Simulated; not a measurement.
## 3-layer 2H-WSSe (2H stacking) in a perpendicular field

What dipole does a perpendicular field induce in the 3-layer 2H-WSSe (2H stacking), and does the gap follow? A positive field points along +c.

Program: an electronic-structure code. Level of theory: plane-wave DFT, PBE-D3(BJ), built-in PAW. Results are calculated unless marked as measured.

This is a report of a sequence of runs, with most program output left out.

## Step 1: The starting structure

The cell holds 9 atoms: 3 Se, 3 W and 3 S. Its edges and angles: a = 3.250 Å, b = 3.250 Å, c = 64.814 Å, α = 90.0°, β = 90.0°, γ = 120.0°. Regions: layer 1: 2H-WSSe, 3 atoms (1 Se, 1 W and 1 S); layer 2: 2H-WSSe, 3 atoms (1 Se, 1 W and 1 S); layer 3: 2H-WSSe, 3 atoms (1 Se, 1 W and 1 S). Vacuum lies along c.

Coordinates:

```cif
data_structure
_symmetry_space_group_name_H-M 'P 1'
_symmetry_Int_Tables_number 1
_cell_length_a 3.2500
_cell_length_b 3.2500
_cell_length_c 64.8144
_cell_angle_alpha 90.000
_cell_angle_beta 90.000
_cell_angle_gamma 120.000
_cell_volume 592.88
loop_
_atom_site_label
_atom_site_type_symbol
_atom_site_fract_x
_atom_site_fract_y
_atom_site_fract_z
_atom_site_occupancy
Se1 Se 0.33333 0.66667 0.36952 1
W2 W 0.00000 0.00000 0.39900 1
S3 S 0.33333 0.66667 0.42513 1
Se4 Se 0.00000 0.00000 0.47219 1
W5 W 0.33333 0.66667 0.50167 1
S6 S 0.00000 0.00000 0.52781 1
Se7 Se 0.33333 0.66667 0.57487 1
W8 W 0.00000 0.00000 0.60435 1
S9 S 0.33333 0.66667 0.63048 1
```

## Step 2: Relaxing the slab

The starting cell is a guess, so the in-plane lattice and the atoms are relaxed first, with the slab cut off from its images along the normal.

File input.yaml:

```yaml
crystal:
  lattice:
    - [3.25, 0.0, 0.0]
    - [-1.625, 2.8145825623, 0.0]
    - [0.0, 0.0, 64.8144384241]
  atoms:
    - { symbol: Se, position: [0.3333333333, 0.6666666667, 0.3695164316] }
    - { symbol: W, position: [0.0, 0.0, 0.3989962817] }
    - { symbol: S, position: [0.3333333333, 0.6666666667, 0.4251338664] }
    - { symbol: Se, position: [0.0, 0.0, 0.4721912825] }
    - { symbol: W, position: [0.3333333333, 0.6666666667, 0.5016711327] }
    - { symbol: S, position: [0.0, 0.0, 0.5278087175] }
    - { symbol: Se, position: [0.3333333333, 0.6666666667, 0.5748661336] }
    - { symbol: W, position: [0.0, 0.0, 0.6043459838] }
    - { symbol: S, position: [0.3333333333, 0.6666666667, 0.6304835684] }
  periodic: [true, true, false]
kpoints:
  mp_grid: { grid: [12, 12, 1] }
hamiltonian:
  xc: pbe
  dispersion: d3bj
scf:
  occupations: { method: fermi_dirac, width: 0.05 }
  convergence: { dr2_threshold: 1.0e-09 }
relax:
  f_tol: 0.004
  max_steps: 90
  cell: {}
output:
  write_potential: true
  write_density: true
  volumetric_format: npy
```

Launch:

```
> dft run input.yaml --threads 4 --pin off --max-ram 6144MiB --backend cpu --events-out ev --progress --plain --runs-dir out
```

Wall time 2.9 min (4 threads of Intel Xeon Platinum 8488C (Sapphire Rapids), shared host); peak memory 1.6 GiB; 11 min of CPU time.

Relaxation path:

| step | energy less that of the first step (eV) | largest force component (eV/Å) | volume (Å³) |
| --- | --- | --- | --- |
| 1 | 0.0000 | 2.6954 | 592.88 |
| 2 | -1.5111 | 0.9623 | 582.06 |
| 3 | -1.5934 | 0.1102 | 579.85 |
| 4 | -1.6193 | 0.0790 | 580.17 |
| 5 | -1.6208 | 0.0235 | 581.27 |
| 6 | -1.6210 | 0.0540 | 581.08 |
| 7 | -1.6212 | 0.0030 | 580.89 |
| 8* | -1.6206 | 0.0029 | 580.89 |

Relaxation steps marked * repeat the geometry before them on a plane-wave basis chosen anew for their cell, so energy and pressure can jump there.

The run keeps the 6 symmetry operations that it works with, so distortions that break them were not tested.

| cell as run | before | after | change |
| --- | --- | --- | --- |
| a (Å) | 3.250 | 3.217 | -1.0 % |
| b (Å) | 3.250 | 3.217 | -1.0 % |

The atoms that moved most (Å, along periodic axes as changes of fractional coordinates times the final cell, across vacuum about the mean position):

| atom | dx | dy | dz | length |
| --- | --- | --- | --- | --- |
| Se1 | 0.000 | 0.000 | 0.595 | 0.595 |
| S9 | 0.000 | 0.000 | -0.581 | 0.581 |
| W8 | 0.000 | 0.000 | -0.431 | 0.431 |
| W2 | 0.000 | 0.000 | 0.403 | 0.403 |
| S3 | 0.000 | 0.000 | 0.251 | 0.251 |
| Se7 | 0.000 | 0.000 | -0.238 | 0.238 |
| Se4 | 0.000 | 0.000 | 0.180 | 0.180 |
| S6 | 0.000 | 0.000 | -0.166 | 0.166 |

Numbers from this step:

```
energy at zero smearing : -50277.5750 eV
```

The lattice constant a goes from 3.250 to 3.217 Å.

## Step 3: Single point, field 0

A sawtooth potential applies the field, turning back in the middle of the vacuum. With the dipole correction the typed value is the field outside the slab. The induced dipole is small, so the SCF threshold is tight.

The cell differs from the one that the last finished run ended in (c 64.814 → 33.739 Å).

File input.yaml:

```yaml
crystal:
  lattice:
    - [3.2169692132, 0.0, 0.0]
    - [-1.6084846066, 2.7859770619, 0.0]
    - [0.0, 0.0, 33.7390342414]
  atoms:
    - { symbol: Se, position: [0.3333333333, 0.6666666667, 0.2667533379] }
    - { symbol: W, position: [0.0, 0.0, 0.3177120013] }
    - { symbol: S, position: [0.3333333333, 0.6666666667, 0.3634189057] }
    - { symbol: Se, position: [0.0, 0.0, 0.4517116706] }
    - { symbol: W, position: [0.3333333333, 0.6666666667, 0.5026166862] }
    - { symbol: S, position: [0.0, 0.0, 0.5483049677] }
    - { symbol: Se, position: [0.3333333333, 0.6666666667, 0.6365578004] }
    - { symbol: W, position: [0.0, 0.0, 0.6874901162] }
    - { symbol: S, position: [0.3333333333, 0.6666666667, 0.7332466621] }
kpoints:
  mp_grid: { grid: [18, 18, 1] }
  band_path:
    path: [[0, 0, 0], [0.5, 0, 0], [0.33333333, 0.33333333, 0], [0, 0, 0]]
    npoints: 16
hamiltonian:
  xc: pbe
  dispersion: d3bj
scf:
  occupations: { method: fermi_dirac, width: 0.02585 }
  convergence: { dr2_threshold: 1.0e-10 }
efield:
  axis: 3
  dipole_correction: true
  ramp_position: 0.97
  ramp_width: 0.06
  amplitude: 0
output:
  dos: { projected: true, e_range: [-6, 5] }
  bader: true
  write_potential: true
  write_density: true
  volumetric_format: npy
  elf: true
```

Wall time 48 s (4 threads); peak memory 1.3 GiB.

This step gave:

| Quantity | Value |
| --- | --- |
| dipole along the normal | -0.1003 e·Å |
| gap along the path | 0.3639 eV |
| smallest direct gap along the path | 0.5537 eV |
| step between the vacuum levels | 2.026 eV |
| ionisation energy, upper face | 5.671 eV |
| electron affinity, upper face | 5.308 eV |
| ionisation energy, lower face | 3.646 eV |
| gap, the smaller of path and mesh | 0.3639 eV |

Running mean over a fixed 2.7 Å (it still follows the layers) of the planar mean; the ramp of the sawtooth is left out. The electron's electrostatic potential energy less the Fermi level by z:

z (Å), electron's electrostatic potential energy less the Fermi level (eV) and a bar from the least value:
```
        4        3.5 ###########################
        5        3.5 ###########################
        6        3.4 ##########################
        7        2.5 #########################
        8       -1.1 ###################
        9       -5.6 ###########
       10      -11.1 #
       11      -12.0 
       12       -8.7 ######
       13       -2.7 ################
       14       -1.1 ###################
       15       -3.7 ##############
       16       -9.8 ####
       17      -11.2 #
       18       -9.8 ####
       19       -2.9 ################
       20       -0.6 ####################
       21       -2.1 #################
       22       -8.0 #######
       23      -10.3 ###
       24      -10.3 ###
       25       -3.4 ###############
       26        1.7 #######################
       27        5.2 #############################
       28        5.5 ##############################
       29        5.5 ##############################
       30        5.5 ##############################
```

The density of states has structure finer than the step of the table below, so its rows give means over 0.25 eV, whole bins alone (the curve runs from -6 to 2.19 eV). Peaks (eV: height): -5.390: 11.5, -4.480: 13.0, -2.770: 14.0, -2.360: 11.7, -2.250: 13.3, 1.990: 11.1, 2.050: 11.6.

The density of states by energy, zero at the Fermi level of the run, which the smearing sets inside the gap; means over each step:

energy (eV), density of states (states/eV a cell) and a bar:
```
    -5.75        7.7 #########################
    -5.50        6.5 #####################
    -5.25        5.5 ##################
    -5.00        6.3 #####################
    -4.75        6.5 #####################
    -4.50        8.0 ##########################
    -4.25        7.4 ########################
    -4.00        5.3 ##################
    -3.75        7.6 #########################
    -3.50        9.1 ##############################
    -3.25        6.6 ######################
    -3.00        7.5 #########################
    -2.75        7.2 #######################
    -2.50        6.7 ######################
    -2.25        9.1 ##############################
    -2.00        6.2 ####################
    -1.75        5.9 ###################
    -1.50        4.8 ################
    -1.25        3.1 ##########
    -1.00        3.8 #############
    -0.75        2.5 ########
    -0.50        1.2 ####
    -0.25        0.5 #
     0.00        0.0 
     0.25        1.0 ###
     0.50        2.8 #########
     0.75        2.2 #######
     1.00        5.7 ###################
     1.25        6.3 #####################
     1.50        6.8 ######################
     1.75        8.9 #############################
     2.00        9.1 ##############################
```

Projected DOS per atom over height of the atomic layer and energy from the Fermi level. Layers: Se W S Se W S Se W S from below.

Values in states/eV, 22 rows by 9 columns, each cell a mean:
```
0.35 1.13 0.48 0.69 2.70 0.71 0.36 1.26 0.22
0.51 1.99 0.50 0.59 2.36 0.51 0.30 0.82 0.14
0.63 2.67 0.73 0.39 1.31 0.21 0.04 0.10 0.02
0.56 1.87 0.31 0.18 0.48 0.09 0.02 0.04 0.01
0.57 1.52 0.26 0.05 0.12 0.02 0.00 0.00 0.00
0.10 0.22 0.05 0.01 0.03 0.00 0.00 0.00 0.00
0.00 0.00 0.00 0.00 0.02 0.02 0.05 0.26 0.05
0.00 0.00 0.00 0.01 0.05 0.02 0.20 1.06 0.29
0.00 0.01 0.01 0.05 0.43 0.14 0.50 1.69 0.71
0.01 0.13 0.10 0.33 1.21 0.39 0.41 0.50 0.34
0.10 0.63 0.18 0.42 1.38 0.55 1.14 0.88 0.59
0.38 1.55 0.50 0.61 0.64 0.36 1.15 0.75 0.92
0.35 0.92 0.39 1.20 0.93 0.64 1.19 0.59 0.96
0.89 0.74 0.48 1.19 0.74 0.95 0.49 0.92 0.81
1.24 0.94 0.69 0.87 0.60 0.82 0.52 0.79 0.69
1.41 0.72 1.17 0.60 0.90 0.86 0.95 1.08 1.34
0.51 0.65 0.67 0.54 0.89 0.80 0.41 0.44 0.53
0.54 0.74 0.74 0.81 0.83 0.99 0.69 0.83 0.99
0.72 1.07 1.05 0.57 0.62 0.71 0.88 0.84 1.02
0.80 0.69 0.87 0.73 0.82 0.88 0.40 0.36 0.45
0.50 0.53 0.56 0.75 0.66 0.86 0.70 0.67 0.75
0.93 0.91 0.96 0.45 0.41 0.57 0.86 0.93 0.79
```
Columns: height of the atomic layer (Å) from 9 to 24.7 (not evenly spaced); rows upwards: energy from the Fermi level (eV) from -5.96 to 2.14.

Electronic bands along the path, in eV, zero at the Fermi level of the run, which the smearing sets inside the gap:

| point | band 51 | band 52 | band 53 | band 54 | band 55 | band 56 | band 57 | band 58 |
| --- | --- | --- | --- | --- | --- | --- | --- | --- |
| Γ | -1.46 | -1.29 | -0.75 | -0.16 | 1.41 | 1.41 | 1.68 | 1.68 |
| halfway | -2.00 | -1.80 | -1.69 | -1.10 | 0.49 | 0.99 | 1.18 | 1.62 |
| M | -1.88 | -1.87 | -1.21 | -1.19 | 1.21 | 1.47 | 1.85 | 2.13 |
| halfway | -2.45 | -1.92 | -1.29 | -0.62 | 0.89 | 1.51 | 1.78 | 1.92 |
| K | -2.63 | -1.56 | -0.93 | -0.27 | 0.29 | 0.92 | 1.34 | 1.58 |
| halfway | -2.26 | -1.69 | -1.63 | -0.97 | 0.20 | 0.86 | 1.08 | 1.42 |
| Γ | -1.46 | -1.29 | -0.75 | -0.16 | 1.41 | 1.41 | 1.68 | 1.68 |

ELF in the ca plane at fractional y = 0.667, with atoms of Se and S and W within 0.2 Å of it. It is the smooth field of the valence electrons, not physical close to the nuclei.

Values, 5 rows by 16 columns, each cell a mean:
```
0.00 0.00 0.00 0.00 0.00 0.03 0.16 0.30 0.23 0.24 0.26 0.08 0.45 0.71 0.50 0.34
0.00 0.00 0.00 0.00 0.01 0.16 0.51 0.59 0.30 0.29 0.61 0.34 0.31 0.65 0.40 0.29
0.00 0.00 0.00 0.00 0.07 0.56 0.83 0.57 0.45 0.49 0.59 0.79 0.09 0.28 0.42 0.56
0.00 0.00 0.00 0.00 0.09 0.63 0.83 0.41 0.44 0.49 0.38 0.85 0.08 0.20 0.46 0.48
0.00 0.00 0.00 0.00 0.02 0.33 0.73 0.71 0.38 0.39 0.76 0.56 0.20 0.53 0.37 0.40
```
Columns run along c (16.0 Å, from fractional 0.06 to 0.53 of the cell), rows up along a (3.2 Å). Atoms in or near the plane, at fractional coordinates: Se at (0.27, 0.33), S at (0.36, 0.33), W at (0.50, 0.33).

Electrostatic potential energy in the ca plane at fractional y = 0.667, with atoms of Se and S and W within 0.2 Å of it. With pseudopotentials it is smooth inside the atoms' cores, unlike the true potential.

Ten even steps from '0' (-39 eV) to '9' (10 eV), each cell a mean:
```
99999999999999999876567899999997668888888778
99999999999999999875567899999997668888888778
99999999999999877887678878999998888876678889
99999999999997555688887423699999988520147899
99999999999985676478885121389999997200016899
99999999999985676478985121389999997200016899
99999999999996555578887322689999988510037899
99999999999998766787778777899998888765578889
```
Columns run along c (16.0 Å, from fractional 0.10 to 0.58 of the cell; values clipped at the 3rd and 97th percentile), rows up along a (3.2 Å). Atoms in or near the plane, at fractional coordinates: Se at (0.27, 0.33), S at (0.36, 0.33), W at (0.50, 0.33).

Valence density in the ca plane at fractional y = 0.667, with atoms of Se and S and W within 0.2 Å of it. It is the smooth field of the valence electrons, not physical close to the nuclei.

Values in e/Å³, 5 rows by 16 columns, each cell a mean:
```
 0  0  0  0  0  0  0  0  1  1  0  0  0  1  0  0
 0  0  0  0  0  0  0  0  0  0  0  0  0  0  0  1
 0  0  0  0  0  0  1  7  0  1  1  1  0  0  2  4
 0  0  0  0  0  0  2 15  0  1  1  1  0  0  2  4
 0  0  0  0  0  0  0  1  0  0  1  0  0  0  1  1
```
Columns run along c (16.0 Å, from fractional 0.06 to 0.53 of the cell), rows up along a (3.2 Å). Atoms in or near the plane, at fractional coordinates: Se at (0.27, 0.33), S at (0.36, 0.33), W at (0.50, 0.33).

The gap is 0.36 eV, with the valence edge 5.67 eV and the conduction edge 5.31 eV under the upper vacuum level. Spin-orbit coupling, left out in this run, matters for the bands of elements this heavy.

## Step 4: Atoms held, field 0.1 V/Å

Changes to input.yaml since step 3:

```diff
@@ -31,6 +31,4 @@
   ramp_width: 0.06
-  amplitude: 0
+  amplitude: 0.1
 output:
-  dos: { projected: true, e_range: [-6, 5] }
-  bader: true
   write_potential: true
@@ -38,2 +36 @@
   volumetric_format: npy
-  elf: true
```

Run time: 34 s. Hardware: 4 threads; peak memory 1.2 GiB.

The dipole is -0.0198 e·Å, 0.0805 e·Å from its value without field, and the gap 0.224 eV.

## Step 5: Atoms held, field -0.1 V/Å

Changes to input.yaml since step 4:

```diff
@@ -31,3 +31,3 @@
   ramp_width: 0.06
-  amplitude: 0.1
+  amplitude: -0.1
 output:
```

Wall time 34 s (4 threads); peak memory 1.2 GiB.

The dipole is -0.180 e·Å, -0.0801 e·Å from its value without field, and the gap 0.505 eV.

## Step 6: Atoms held, field 0.5 V/Å

Changes to input.yaml since step 5:

```diff
@@ -31,3 +31,3 @@
   ramp_width: 0.06
-  amplitude: -0.1
+  amplitude: 0.5
 output:
```

The job ended after 39 s (4 threads; peak memory 1.2 GiB).

The dipole is 0.325 e·Å, 0.426 e·Å from its value without field.

## Step 7: Single point, field -0.3 V/Å

Changes to input.yaml since step 6:

```diff
@@ -31,4 +31,6 @@
   ramp_width: 0.06
-  amplitude: 0.5
+  amplitude: -0.3
 output:
+  dos: { projected: true, e_range: [-6, 5] }
+  bader: true
   write_potential: true
@@ -36 +38,2 @@
   volumetric_format: npy
+  elf: true
```

Wall time 54 s (4 threads); peak memory 1.3 GiB; 3.5 min of CPU time.

The dipole is -0.340 e·Å, -0.240 e·Å from its value without field, and the gap 0.761 eV.

## Step 8: Response, atoms held

This step: plane-wave DFT, PBE-D3(BJ), built-in PAW; response to a field along the normal, atoms held.

The dipoles give the slope, and the difference of two potentials shows where the field is screened.

Numbers from this step:

| Property | Result |
| --- | --- |
| equivalent conductor thickness p/(ε₀AE) | 16.22 Å |
| distance between the outer atoms | 15.74 Å |

The dipole of the cell by applied field:

| applied field (V/Å) | dipole of the cell (e·Å) |
| --- | --- |
| -0.300 | -0.340 |
| -0.100 | -0.180 |
| 0.000 | -0.100 |
| 0.100 | -0.0198 |
| 0.500 | 0.325 |

(Part 1 of 2 ends here.)

[Logs are printed without paths, hosts, clocks, repeated set-up lines and the standing remarks that a program may print on its own settings, such as how far it seeks lower states.]

[Hosts, paths, dates, database ids (printed as entryN), source tags and the programs' standing remarks are cut or masked in the printed files.]

[Maps of the electrostatic potential energy from the program leave out the sawtooth potential of an applied field or a dipole correction, so their vacuum need not be flat; planar profiles and work functions include it.]

[The density of states shown here was stored with 400 of the rows of the run's finer table, so its peaks can read low, often by over a quarter, or be missed, and its means over a window can be off by a tenth or more.]
